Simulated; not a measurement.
MoS2/WS2 (heterobilayer), computed twice by G0W0.

The cell holds 6 atoms: 1 Mo, 4 S and 1 W. Cell: a = 3.116 Å, b = 3.116 Å, c = 41.200 Å, α = 90.0°, β = 90.0°, γ = 120.0°. Regions: layer 1 (MoS2), 3 atoms (1 Mo and 2 S); layer 2 (WS2), 3 atoms (1 W and 2 S). Vacuum lies along c.

```xyz
6
Lattice="3.1162 0.0000 0.0000 -1.5581 2.6987 0.0000 0.0000 0.0000 41.2000" Properties=species:S:1:pos:R:3
Mo    0.0000    1.7991   17.6537
S     1.5581    0.8996   19.2159
S     1.5581    0.8996   16.0908
W     1.5581    0.8996   23.5351
S     0.0000    1.7991   25.1092
S     0.0000    1.7991   21.9614
```

The structure was relaxed with PBEsol-D3(BJ). The runs that relaxed it are not among those shown. Spin-orbit coupling is left out unless a run names it. PAW set soft_2, made with PBE.

The first (start PBEsol, 9×9×1 mesh, 671 empty bands, screening to 90 eV; 1 × NVIDIA H100 80GB HBM3 (shared by 6 runs) with 3 threads of AMD EPYC 7R13 (Zen 3), shared host) gave, on its mesh: starting gap 1.17 eV, G0W0 gap 1.82 eV, mean of 1 + 4πα/V (set by the cell height) 3.71, 3.4 min.

The second gave: starting gap 1.17 eV, G0W0 gap 1.76 eV, mean of 1 + 4πα/V (set by the cell height) 3.76, 52 s.

Q: What was changed in the input? Choose among start, files, mesh, bands and cutoff, frequency model or another key.

Changed: empty bands from 671 to 278 and screening cutoff (eV) from 90.0 to 50. The starting gap stayed, which rules out the functional and points to the GW step. Other changes could give like numbers; this is the one that was made.

Limits: not at the basis limit; coarse mesh for a sheet; no spin-orbit coupling.

[Paths, hosts, dates, memory and timing lines, banners, echoed tables and standing remarks are left out of the program output.]

[Logs are printed without paths, hosts, clocks, repeated set-up lines and the standing remarks that a program may print on its own settings, such as how far it seeks lower states.]

[Runs of the session that timed out or met a known fault of the program may be left out.]

[Cells called generated may have been cut or substituted from an entry of the Crystallography Open Database or the Materials Project.]

[Hosts, paths, dates, database ids (printed as entryN), source tags and the programs' standing remarks are cut or masked in the printed files.]
